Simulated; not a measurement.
# 1T-GeBr2 monolayer: dipole of the cell against applied field, fitted and tested on a withheld row

System: 1T-GeBr2 monolayer, 2 Br and 1 Ge in the cell. Cell as run: a = 4.002, b = 4.002, c = 21.252 Å, angles 90.0, 90.0, 120.0°, 3 atoms. From the study “1T-GeBr2 monolayer in a perpendicular field”.

Method: plane-wave DFT, PBE-D3(BJ), built-in PAW; response to a field along the normal, atoms held. The program's warnings: xc potential rough in thin density. Semilocal functionals give gaps that are too small, and excitons are not included. The field series itself is without spin-orbit coupling.

The table, with one value held back:

| applied field (V/Å) | dipole of the cell (e·Å) |
| --- | --- |
| -0.3 | -0.1129 |
| -0.1 | ? |
| 0 | 0.0000 |
| 0.1 | 0.0376 |
| 0.5 | 0.1883 |

Q: What dipole of the cell should the row at applied field = -0.1 V/Å hold? Fit a suitable law to the other rows.

**Law.** In a weak field the induced dipole is proportional to the field, so the points should lie on a straight line whose intercept is the permanent dipole. In symbols, p = c0 + c1 F, with dipole of the cell in e·Å.

**Fit.** Least squares on 4 rows: the means are 0.075 for F and 0.02825 for the value; the sums about the means are Sxx = 0.3275 and Sxy = 0.123305. So c1 = Sxy/Sxx = 0.376504 and c0 = 0.02825 − c1 × 0.075 = 1.2214e-5.

```
applied field (V/Å)  computed       fit  computed − fit
               -0.3   -0.1129  -0.11294         0.00004
                  0    0.0000   0.00001        -0.00001
                0.1    0.0376   0.03766        -0.00006
                0.5    0.1883   0.18826         0.00004
```

The slope, 0.377 e Å²/V, is the response of the cell; times 14.40 eV Å it is a polarisability volume α of 5.42 Å³. Over the cell's area of 13.87 Å², 4πα/A = 4.91 Å, which in a slab model is d (1 − 1/ε).

**Prediction.** At applied field = -0.1 V/Å the law predicts -0.03764 e·Å. The computed value is -0.0376 e·Å, within one unit of its last digit of the prediction. The row lies between fitted rows, so this is an interpolation. The miss is of the size of the rounding of the printed values.

Measured cost of this study's runs, whether or not they are used above (PBE-D3(BJ), GeBr2, 3 atoms, k-mesh 18×18×1, cutoff 420 eV), all on 4 threads of AMD EPYC 9R14 (Zen 4), shared host:

| run | runs | wall time |
| --- | --- | --- |
| SCF, bands and DOS | 2 | 8 to 8.4 s each |
| SCF and bands | 3 | 4.9 to 5.2 s each |

[Logs are printed without paths, hosts, clocks, repeated set-up lines and the standing remarks that a program may print on its own settings, such as how far it seeks lower states.]

[Hosts, paths, dates, database ids (printed as entryN), source tags and the programs' standing remarks are cut or masked in the printed files.]

[Maps of the electrostatic potential energy from the program leave out the sawtooth potential of an applied field or a dipole correction, so their vacuum need not be flat; planar profiles and work functions include it.]
